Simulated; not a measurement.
Computed results, one entry a study.

```
Rh(100) + 1 layer Pt(100) / 4.0 Å vacuum / Rh(100): current against voltage
1.0
     2.68920    0.00000    0.00000
     0.00000    2.68920    0.00000
     0.00000    0.00000   65.63058
Rh Pt
26 1
Direct
  0.00000 0.00000 0.10666
  0.50000 0.50000 0.13563
  0.00000 0.00000 0.16460
  0.50000 0.50000 0.19358
  0.00000 0.00000 0.22255
  0.50000 0.50000 0.25153
  0.00000 0.00000 0.28050
  0.50000 0.50000 0.30947
  0.00000 0.00000 0.33845
  0.50000 0.50000 0.36742
  0.00000 0.00000 0.39639
  0.50000 0.50000 0.42537
  0.00000 0.00000 0.45434
  0.50000 0.50000 0.54566
  0.00000 0.00000 0.57463
  0.50000 0.50000 0.60361
  0.00000 0.00000 0.63258
  0.50000 0.50000 0.66155
  0.00000 0.00000 0.69053
  0.50000 0.50000 0.71950
  0.00000 0.00000 0.74847
  0.50000 0.50000 0.77745
  0.00000 0.00000 0.80642
  0.50000 0.50000 0.83540
  0.00000 0.00000 0.86437
  0.50000 0.50000 0.89334
  0.50000 0.50000 0.48471
# method: plane-wave DFT, PBE, PAW files; density and current solved under bias between two reservoirs (Landauer), atoms on ideal sites (and 1 further level or step)
# program: unnamed code
# settings of one run: cutoff 420 eV, 7×7×1 k-mesh, Fermi-Dirac occupations, smearing width 0.1 eV, lead face Rh(100), overlayer Pt(100), overlayer layers 1, gap 4 A, plane to plane
# cost: 1 run, 19 min in all on 4 threads of Arm Neoverse V2, shared host (the runs of this entry)
# notes: The program’s warnings: xc potential rough in thin density. On every other k-point the current differs by up to 7.5 % (at 1 V), a sign, though no proof, that the mesh serves. Spin-orbit coupling is left out, which matters for Pt.
# conductance at 0 V: 4.4e14 S/m²
# current density at -1 V: -3.23e14 A/m²
# current density at -0.5 V: -1.89e14 A/m²
# current density at 0.5 V: 2.09e14 A/m²
# current density at 1 V: 3.39e14 A/m²
# voltage drop at 1 V: 0.865 V
```

[Logs are printed without paths, hosts, clocks, repeated set-up lines and the standing remarks that a program may print on its own settings, such as how far it seeks lower states.]

[Hosts, paths, dates, database ids (printed as entryN), source tags and the programs' standing remarks are cut or masked in the printed files.]
